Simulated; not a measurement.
**AlH3 (model cell, started as ReO3 type): following an unstable mode**

Aim: this structure of AlH3 (model cell, started as ReO3 type) is to be tested for unstable modes, and one is followed downhill.

Main program and level: unnamed code; DFT PBEsol, scalar-relativistic, plane waves, PAW.

The structure was built from a prototype and need not be the compound's stable phase.

## (1) The structure

The structure is cubic, space group Pm-3m (No. 221). The conventional cell has a = 3.412 Å, b = 3.412 Å, c = 3.412 Å, α = 90.00°, β = 90.00°, γ = 90.00°. Nearest to Al lie 6 H at 1.71 Å. H has 2 Al at 1.71 Å nearest. Farther neighbours are not listed.

Structure file:

```cif
data_structure
_symmetry_space_group_name_H-M 'Pm-3m'
_symmetry_Int_Tables_number 221
_cell_length_a 3.4120
_cell_length_b 3.4120
_cell_length_c 3.4120
_cell_angle_alpha 90.000
_cell_angle_beta 90.000
_cell_angle_gamma 90.000
_cell_volume 39.72
loop_
_atom_site_label
_atom_site_type_symbol
_atom_site_symmetry_multiplicity
_atom_site_Wyckoff_symbol
_atom_site_fract_x
_atom_site_fract_y
_atom_site_fract_z
_atom_site_occupancy
Al1 Al 1 a 0.00000 0.00000 0.00000 1
H1 H 3 d 0.50000 0.00000 0.00000 1
```

## (2) The dispersion

The cell comes from relaxations at this level that are not shown. Stability and thermal properties need the whole zone. Linear response on a 4×4×4 q mesh gives force constants as far as a supercell of that size would, and the tensors from the zone-centre run are typed in so that the long-range dipole term is interpolated apart.

input.yaml

```yaml
crystal:
  lattice:
    - [3.4120061138, 0.0, 0.0]
    - [0.0, 3.4120061138, 0.0]
    - [0.0, 0.0, 3.4120061138]
  atoms:
    - { symbol: Al, position: [0.0, 0.0, 0.0] }
    - { symbol: H, position: [0.5, 0.0, 0.0] }
    - { symbol: H, position: [0.0, 0.5, 0.0] }
    - { symbol: H, position: [0.0, 0.0, 0.5] }
kpoints:
  mp_grid: { grid: [12, 12, 12] }
hamiltonian:
  xc: pbesol
scf:
  occupations: { method: fixed }
output:
  eigenvalues: true
phonons:
  method: dfpt
  qmesh: [4, 4, 4]
  temperatures: { t_max: 1000, t_step: 50 }
  qpath:
    path:
      - [[0.0, 0.0, 0.0], [0.0, 0.5, 0.0], [0.5, 0.5, 0.0], [0.0, 0.0, 0.0], [0.5, 0.5, 0.5], [0.0, 0.5, 0.0]]
      - [[0.5, 0.5, 0.5], [0.5, 0.5, 0.0]]
    npoints: 10
  non_analytic_term:
    high_frequency_dielectric_tensor: [[4.0558, 0.0, 0.0], [0.0, 4.0558, 0.0], [0.0, 0.0, 4.0558]]
    born_effective_charges:
      - { species: Al, tensor: [[2.795, 0.0, 0.0], [0.0, 2.795, 0.0], [0.0, 0.0, 2.795]] }
      - { species: H, tensor: [[-1.6177, 0.0, 0.0], [0.0, -0.5887, 0.0], [0.0, 0.0, -0.5887]] }
      - { species: H, tensor: [[-0.5887, 0.0, 0.0], [0.0, -1.6177, 0.0], [0.0, 0.0, -0.5887]] }
      - { species: H, tensor: [[-0.5887, 0.0, 0.0], [0.0, -0.5887, 0.0], [0.0, 0.0, -1.6177]] }
    source: "zone-centre run at this cell"
```

Run with:

```bash
$ dft run input.yaml --threads 4 --pin off --max-ram 7168MiB --backend cpu --events-out ev --progress --plain --runs-dir out
```

Numbers of over 12 decimals in the logs are rounded to 6 here.

The log of the run:

```text
Engine: dft, aarch64-unknown-linux-gnu
Pseudopotentials: kind: paw
Pseudopotential: Al, paw, valence charge 3, recommended cutoff 420 eV (normal), Al.paw
Pseudopotential: H, paw, valence charge 1, recommended cutoff 420 eV (normal), H.paw
Functional definition: PBEsol
  exchange = pbesol_x
  correlation = pbesol_c
Crystal: 4 atoms, lattice volume = 39.722 Å³
Basis set: ecut = 420 eV, 751 PW (Γ), exchange–correlation on 48×48×48 points (8 copies of the dense FFT grid, shifted against one another)
Bands: 7, of which v1, the nominal top of the filled ones, is band 3 counted from 1 (2 counted from 0)
Symmetry: 48 space group operations
k-points: 84 of 1728
Non-local potential: Al, projectors of the file, l = 0: 2, l = 1: 2, l = 2: 1
Non-local potential: H, projectors of the file, l = 0: 2, l = 1: 1
PAW form: soft (Blöchl's): semilocal exchange-correlation on the pseudo side does not see the compensation charge
PAW frozen core: Al, regenerated for the run's functional, and the local potential with it (the file was generated under x = pbe(κ = 0.804, μ = 0.219515), c = pbe(β = 0.066725))
PAW one-centre angular grid: Al, 110 points (default); XC on 64 Gauss nodes
PAW one-centre angular grid: H, 110 points (default); XC on 64 Gauss nodes
Initial density: superposition of atomic densities (neutral atoms: chi_scale 0, normalization atom), corrected by the library's trained network
Initial wavefunctions: pseudopotential atomic-orbital guess
Functional: x = pbesol(κ = 0.804, μ = 0.123457), c = pbesol(β = 0.046)
SCF iter   1: F=—  HF=-571.346057 eV  |F-HF|=—  |Δ(HF+E_count)|=         —  Δρ=7.59e-3  dr2=1.51e-2  ethr=1.77e-3  ⟨swp⟩=4.3  Hψ=4336  notcnv=0  defer=137
preconditioner: auto → none  [insulator: Δε(μ)=0.405 eV  Ē_g=10.793 eV  n_scr=6 (ndim 8)  ℏωp=14.4 eV  f_vac=0.013  ε∞_Penn≈2.8]
SCF iter   2: F=—  HF=-571.342029 eV  |F-HF|=—  |Δ(HF+E_count)|=   4.03e-3  Δρ=2.56e-3  dr2=1.72e-3  ethr=2.52e-4  ⟨swp⟩=1.9  Hψ=1390  notcnv=0  defer=131
SCF iter   3: F=—  HF=-571.341690 eV  |F-HF|=—  |Δ(HF+E_count)|=   3.39e-4  Δρ=1.50e-4  dr2=5.60e-6  ethr=2.86e-5  ⟨swp⟩=3.0  Hψ=1013  notcnv=0  defer=163
SCF iter   4: F=—  HF=-571.341704 eV  |F-HF|=—  |Δ(HF+E_count)|=   1.45e-5  Δρ=2.77e-5  dr2=1.78e-7  ethr=9.33e-8  ⟨swp⟩=2.1  Hψ=923  notcnv=0  defer=41
SCF iter   5: F=—  HF=-571.341705 eV  |F-HF|=—  |Δ(HF+E_count)|=   6.63e-7  Δρ=2.12e-6  dr2=1.55e-9  ethr=2.96e-9  ⟨swp⟩=2.1  Hψ=831  notcnv=0
SCF iter   6: F=—  HF=-571.341705 eV  |F-HF|=—  |Δ(HF+E_count)|=   4.80e-9  Δρ=2.89e-7  dr2=3.33e-11  ethr=2.59e-11  ⟨swp⟩=2.1  Hψ=826  notcnv=0
SCF iter   7: F=-571.341705 eV  HF=-571.341705 eV  |F-HF|=0.00e0  |Δ(HF+E_count)|=  1.50e-11  Δρ=1.71e-8  dr2=6.84e-14  ethr=1.00e-12  ⟨swp⟩=6.8  Hψ=3138  notcnv=0
SCF 1 converged in 7 iterations: F = -571.341705 eV  dr2 = 6.84e-14
  greatest PAW one-centre occupation: 0.389 electrons in one spin orbital (limit 2), on the Al atom at site 0 (counted from 0), in its partial waves of l = 0
NSCF: frozen V_eff on 84 k-points
NSCF: frozen V_eff on 343 k-points
DFPT response loops at q = (0, 0, 0) (fractional): preconditioner auto → none (the input reference at scf.mixing.eps_inf says where Resta's filter doesn't serve); β = 0.50; Broyden in place of MSR1
NSCF: frozen V_eff on 1176 k-points
DFPT response loops at q = (0, 0, 0.25) (fractional): preconditioner auto → Resta (q_TF=auto, 1.991 Å⁻¹)  ε∞=11.0 (no band partly filled); β = 1.00, the filter's whole step (`scf.mixing.beta` (0.50) is not read by the response loops at its default; to damp them type it under 1.00, their step now; it binds the ground state too); Broyden in place of MSR1
NSCF: frozen V_eff on 686 k-points
DFPT response loops at q = (0, 0, -0.5) (fractional): mixed as the last ones told, above
NSCF: frozen V_eff on 2016 k-points
DFPT response loops at q = (0, 0.25, 0.25) (fractional): preconditioner auto → none (the input reference at scf.mixing.eps_inf says where Resta's filter doesn't serve); β = 0.50; Broyden in place of MSR1
NSCF: frozen V_eff on 1176 k-points
DFPT response loops at q = (0, 0.25, -0.5) (fractional): preconditioner auto → Resta (q_TF=auto, 1.991 Å⁻¹)  ε∞=11.0 (no band partly filled); β = 1.00, the filter's whole step (`scf.mixing.beta` (0.50) is not read by the response loops at its default; to damp them type it under 1.00, their step now; it binds the ground state too); Broyden in place of MSR1
NSCF: frozen V_eff on 686 k-points
DFPT response loops at q = (0, -0.5, -0.5) (fractional): mixed as the last ones told, above
NSCF: frozen V_eff on 3456 k-points
DFPT response loops at q = (0.25, 0.25, 0.25) (fractional): preconditioner auto → none (the input reference at scf.mixing.eps_inf says where Resta's filter doesn't serve); β = 0.50; Broyden in place of MSR1
NSCF: frozen V_eff on 2016 k-points
DFPT response loops at q = (0.25, 0.25, -0.5) (fractional): preconditioner auto → Resta (q_TF=auto, 1.991 Å⁻¹)  ε∞=11.0 (no band partly filled); β = 1.00, the filter's whole step (`scf.mixing.beta` (0.50) is not read by the response loops at its default; to damp them type it under 1.00, their step now; it binds the ground state too); Broyden in place of MSR1
NSCF: frozen V_eff on 1176 k-points
DFPT response loops at q = (0.25, -0.5, -0.5) (fractional): mixed as the last ones told, above
NSCF: frozen V_eff on 686 k-points
DFPT response loops at q = (-0.5, -0.5, -0.5) (fractional): preconditioner auto → none (the input reference at scf.mixing.eps_inf says where Resta's filter doesn't serve); β = 0.50; Broyden in place of MSR1
SCF converged after 7 iterations
Free energy (F): -571.341705 eV
Harris-Foulkes:  -571.341705 eV  (|F-HF|=0.00e0)
Internal energy: -571.341705 eV  (E = F + TS)
E sigma→0 (E₀):  -571.341705 eV
Fermi energy:    0.728612 eV
--- Per-component energies (eV) ---
  E_band       = -18.598061
  E_kinetic    = 65.496371
  E_local      = -63.036793  (includes V_loc(G=0)·N_el)
  E_nonlocal   = 14.156219
  E_hartree    = 17.013540
  E_xc         = -65.917779
  E_vxc        = -63.728525  (∫ρ·V_xc dr)
  E_paw        = -456.203925  (= ΣΔE_a)
  E_vpaw       = -5.508178  (= ΣTr[D̂ρ^β])
  E_aug_tail   = -0.004236  (compensation charges beyond the density's cutoff)
  E_ewald      = -82.864241
  E_core_change = 0.019139  (= ΣΔE_core)
  E_smearing   = -0.000000  (= −TS)
  E_closure    = 0.000000  (closes the sum)
  Σ components = -571.341705   (vs F -571.341705, Δ=0.00e0)
--- Band table (eV; the first three rows and the last of 84) ---
  k-point 0: bands = ["-8.0823", "0.3638", "0.3638", "6.0327", "6.0327", "6.0327", "10.4661"]
  k-point 1: bands = ["-8.0084", "0.0491", "0.3865", "6.0974", "6.0974", "6.2303", "10.7498"]
  k-point 2: bands = ["-7.7901", "-0.7317", "0.4497", "6.2872", "6.2872", "6.7103", "11.5067"]
  k-point 83: bands = ["-2.3970", "-2.3970", "-2.3970", "1.2268", "6.2766", "6.2766", "6.2766"]
--- Phonons (Γ-DFPT): 3 representative perturbations + reference (Σ response iterations 10) ---
  ASR residual: 8.009e-5 → 0.000e0 eV/Å²; symmetrization residual: 5.766e-8 eV/Å²
  ASR residual per site (eV/Å²): 8.01e-5 4.22e-5 4.22e-5 4.22e-5
  Γ frequencies (cm⁻¹): 0.00 0.00 0.00 492.27 492.27 492.27 571.66 571.66 571.66 1863.63 1863.63 1863.63
--- Phonons (arbitrary-q DFPT): 10 irreducible q on the 4×4×4 mesh ---
  q = [0.0000, 0.0000, 0.0000] (star 1, of the zone-centre solve; hermiticity 9.43e-9, symmetrization 3.49e-15): -0.00 0.00 0.00 492.27 492.27 492.27 571.66 571.66 571.66 1863.63 1863.63 1863.63
  q = [0.0000, 0.0000, 0.2500] (star 6, 7 solved perturbations in 3612 linear systems a pass and spin channel, the states on 588 of 1728 k-point pairs; hermiticity 1.14e-8, symmetrization 3.39e-15): 103.27 103.27 248.02 516.32 516.32 582.19 582.19 591.26 762.54 1867.31 1867.31 2047.54
  q = [0.0000, 0.0000, -0.5000] (star 3, 7 solved perturbations in 2107 linear systems a pass and spin channel, the states on 343 of 1728 k-point pairs; hermiticity 7.92e-9, symmetrization 1.31e-10): 139.86 139.86 353.77 537.97 537.97 591.44 591.44 605.49 767.74 1870.79 1870.79 2036.37
  q = [0.0000, 0.2500, 0.2500] (star 12, 7 solved perturbations in 6132 linear systems a pass and spin channel, the states on 1008 of 1728 k-point pairs; hermiticity 8.46e-9, symmetrization 1.10e-15): 139.71 219.20 281.78 403.01 547.58 587.32 590.14 660.60 779.96 1758.62 1870.71 2080.71
  q = [0.0000, 0.2500, -0.5000] (star 12, 12 solved perturbations on 588 of 1728 k-point pairs; hermiticity 8.60e-9, symmetrization 1.09e-10): 163.29 242.41 287.73 397.36 571.82 598.10 615.50 683.55 795.59 1704.88 1874.05 2084.69
  q = [0.0000, -0.5000, -0.5000] (star 3, 7 solved perturbations in 2107 linear systems a pass and spin channel, the states on 343 of 1728 k-point pairs; hermiticity 8.38e-9, symmetrization 4.19e-9): -314.24 180.26 378.42 378.42 604.75 604.75 684.65 684.65 824.40 1514.79 1877.52 2100.54
  q = [0.2500, 0.2500, 0.2500] (star 8, 3 solved perturbations in 3600 linear systems a pass and spin channel, the states on 1728 of 1728 k-point pairs; hermiticity 3.22e-9, symmetrization 3.35e-15): 227.04 227.04 321.99 354.82 426.36 426.36 722.86 722.86 788.50 1761.01 1761.01 2110.60
  q = [0.2500, 0.2500, -0.5000] (star 12, 7 solved perturbations in 6132 linear systems a pass and spin channel, the states on 1008 of 1728 k-point pairs; hermiticity 6.47e-9, symmetrization 1.45e-9): 222.06 247.49 253.12 322.85 412.57 476.66 735.99 764.27 801.19 1685.51 1763.32 2119.79
  q = [0.2500, -0.5000, -0.5000] (star 6, 7 solved perturbations in 3612 linear systems a pass and spin channel, the states on 588 of 1728 k-point pairs; hermiticity 8.73e-9, symmetrization 2.67e-9): -314.57 232.99 232.99 324.59 454.60 454.60 780.21 780.21 820.31 1552.21 1744.71 2134.86
  q = [-0.5000, -0.5000, -0.5000] (star 1, 3 solved perturbations in 735 linear systems a pass and spin channel, the states on 343 of 1728 k-point pairs; hermiticity 3.78e-11, symmetrization 2.09e-11): -314.74 -314.74 -314.74 430.94 430.94 430.94 815.23 815.23 815.23 1583.53 1583.53 2152.05
  sum rule: each row above includes the acoustic sum rule's correction from the zone centre's row sums; it moved no ω² by more than (3.38 cm⁻¹)²
  mesh force constants: q→R imaginary residual 3.09e-43; ASR residual 8.009e-5 → 0.000e0 eV/Å²; symmetrization residual 1.599e-14 eV/Å²
  interpolated dispersion: 63 rows × 12 modes
  density of states and harmonic sums: on the 20×20×20 q-mesh, interpolated from the force constants of a 4×4×4 supercell (with the dipole–dipole term of supplied tensors)
  largest difference from the sums on the solved wave vectors: F 4.29e-3 eV, S 1.32e-5 and C_V 9.29e-6 eV/K
  zero-point energy: 0.608012 eV/cell   skipped modes (ω ≤ 0): 122, of them read as no rigid motion or as one in doubt: 119 (3.400e-1 modes/cell left out, lowest -314.74 cm⁻¹)   left out of the sums: 2.84e-2 of the cell's modes: C_V's classical limit lies that fraction below 3 k_B per atom; for a crystal, a wire or a layer, F and S can be off by more, and a phonons.interpolated_qmesh denser along its periods is the remedy for the sampling
```

Wall time 91 s (4 threads of Arm Neoverse V2, shared host); peak memory 1.2 GiB; 5.9 min of CPU time.

Numbers from this step:

```yaml
gap_on_the_k_mesh: 0.4982 eV
volume_per_atom: 9.930 Å³
sum_rule_residual_before_enforcement: 8.01e-5 eV/Å²
lowest_frequency_on_the_path: -314.7 cm⁻¹
point_group: m-3m
highest_frequency_on_the_path_or_at_a_solved_wavevector: 2152 cm⁻¹
highest_optical_mode_at_the_zone_centre_no_lo_to_term: 1864 cm⁻¹
lowest_optical_zone_centre_mode: 492.3 cm⁻¹
lowest_mode_on_the_q_mesh_acoustic_modes_at_gamma_apart: -314.7 cm⁻¹
```

Frequencies (cm⁻¹) solved at each irreducible wavevector; negative means imaginary. Frequencies by wavevector, by row:

```
q in reciprocal lattice units  star  mode 1  mode 2  mode 3  mode 4  mode 10  mode 11  mode 12
                        0 0 0     1       0       0       0   492.3     1864     1864     1864
                     0 0 0.25     6   103.3   103.3     248   516.3     1867     1867     2048
                     0 0 -0.5     3   139.9   139.9   353.8     538     1871     1871     2036
                  0 0.25 0.25    12   139.7   219.2   281.8     403     1759     1871     2081
                  0 0.25 -0.5    12   163.3   242.4   287.7   397.4     1705     1874     2085
                  0 -0.5 -0.5     3  -314.2   180.3   378.4   378.4     1515     1878     2100
               0.25 0.25 0.25     8     227     227     322   354.8     1761     1761     2111
               0.25 0.25 -0.5    12   222.1   247.5   253.1   322.9     1686     1763     2120
               0.25 -0.5 -0.5     6  -314.6     233     233   324.6     1552     1745     2135
               -0.5 -0.5 -0.5     1  -314.7  -314.7  -314.7   430.9     1584     1584     2152
```

Interpolated from a 4×4×4 q mesh, with the LO-TO term (at Γ the limit along the path; where Γ stands inside the path, tables give the limit on arrival). The phonon branches at the labelled points (cm⁻¹):

```
    point  branch 1  branch 2  branch 3  branch 4  branch 9  branch 10  branch 11  branch 12
        Γ         0         0         0       492       757       1864       1864       2058
  halfway       103       103       248       516       762       1867       1867       2048
        X       140       140       354       538       768       1871       1871       2036
  halfway       163       242       288       397       796       1705       1874       2085
        M      -314       180       378       378       824       1515       1878       2100
  halfway       140       219       282       403       780       1759       1871       2081
        Γ         0         0         0       492       757       1864       1864       2058
  halfway       227       227       322       355       788       1761       1761       2111
        R      -315      -315      -315       431       815       1584       1584       2152
  halfway       222       248       253       323       801       1686       1763       2120
        X       140       140       354       538       768       1871       1871       2036
jump to R      -315      -315      -315       431       815       1584       1584       2152
  halfway      -315       233       233       325       820       1552       1745       2135
        M      -314       180       378       378       824       1515       1878       2100
```

Symmetry leaves 10 wavevectors to solve. The lowest mode among them, the acoustic zeros apart, lies at q = (-0.5, -0.5, -0.5) and is imaginary, 314.7i cm⁻¹, so the energy falls along it.

## (3) The mode frozen in, largest atomic shift 0 Å

The mode followed lies at q = (-0.5, -0.5, -0.5) with frequency 314.7i cm⁻¹ and is 3-fold degenerate, the softest among the wavevectors solved. At small amplitude the distorted cell has space group no. 167 by a symmetry search on the positions. The undistorted cell that holds it gives the zero of energy on the same k mesh.

System of this step: AlH3 (model cell, started as ReO3 type). It takes space group Pm-3m (No. 221, cubic). Conventional cell: a = 3.412 Å, b = 3.412 Å, c = 3.412 Å, α = 90.00°, β = 90.00°, γ = 90.00°. Al has 6 H at 1.71 Å nearest. Nearest to H lie 2 Al at 1.71 Å. Farther neighbours are not listed.

input.yaml

```yaml
crystal:
  lattice:
    - [3.4120061138, 3.4120061138, 0.0]
    - [3.4120061138, 0.0, 3.4120061138]
    - [3.4120061138, 0.0, -3.4120061138]
  atoms:
    - { symbol: Al, position: [0.0, 0.0, 0.0] }
    - { symbol: Al, position: [0.0, 0.5, 0.5] }
    - { symbol: H, position: [0.0, 0.25, 0.25] }
    - { symbol: H, position: [0.0, 0.75, 0.75] }
    - { symbol: H, position: [0.5, 0.25, 0.25] }
    - { symbol: H, position: [0.5, 0.75, 0.75] }
    - { symbol: H, position: [0.0, 0.25, 0.75] }
    - { symbol: H, position: [0.0, 0.75, 0.25] }
kpoints:
  mp_grid: { grid: [10, 10, 10] }
hamiltonian:
  xc: pbesol
scf:
  occupations: { method: gaussian, width: 0.02 }
output:
  forces: true
  stress: true
  eigenvalues: true
```

The log of the run:

```text
[...]
Crystal: 8 atoms, lattice volume = 79.444 Å³
Basis set: ecut = 420 eV, 1471 PW (Γ), exchange–correlation on 72×72×72 points (8 copies of the dense FFT grid, shifted against one another)
Bands: 14, of which v1, the nominal top of the filled ones, is band 6 counted from 1 (5 counted from 0)
Symmetry: 96 space group operations
[...]
k-points: 47 of 1000
[...]
k-point 0: bands = [... 2 lower, -2.3970, -2.3970, 0.3638, 0.3638, 1.2268, 6.0327, 6.0327, 6.0327, ... 3 higher]
  k-point 1: bands = [... 2 lower, -2.3671, -2.3671, 0.2055, 0.2055, 1.5669, 5.8277, 6.2583, 6.3188, ... 3 higher]
  k-point 2: bands = [... 2 lower, -2.2730, -2.2730, -0.1852, -0.1852, 2.2758, 5.3559, 6.3446, 6.8240, ... 3 higher]
  k-point 46: bands = [... 2 lower, -3.6035, -3.3650, -1.3236, -0.3064, 5.8112, 7.0821, 7.1330, 7.2152, ... 3 higher]
[key lines of the parts left out:]
SCF converged after 6 iterations
Free energy (F): -1142.683421 eV
Fermi energy:    0.978126 eV
P = ⅓ Tr σ = -0.0010 GPa (-0.010 kbar)
```

Wall time 0.74 s (4 threads); peak memory 0.35 GiB; 2.5 s of CPU time.

Numbers from this step:

```
pressure                         : -9.96e-4 GPa
gap on the k-mesh                : 0.4981 eV
energy from the undistorted cell : 0 meV/atom
```

At this level the gap is 0.50 eV on the k-mesh of the self-consistent run, which can miss the band edges.

(Continued in part 2 of 3.)

[Logs are printed without paths, hosts, clocks, repeated set-up lines and the standing remarks that a program may print on its own settings, such as how far it seeks lower states.]

[Hosts, paths, dates, database ids (printed as entryN), source tags and the programs' standing remarks are cut or masked in the printed files.]
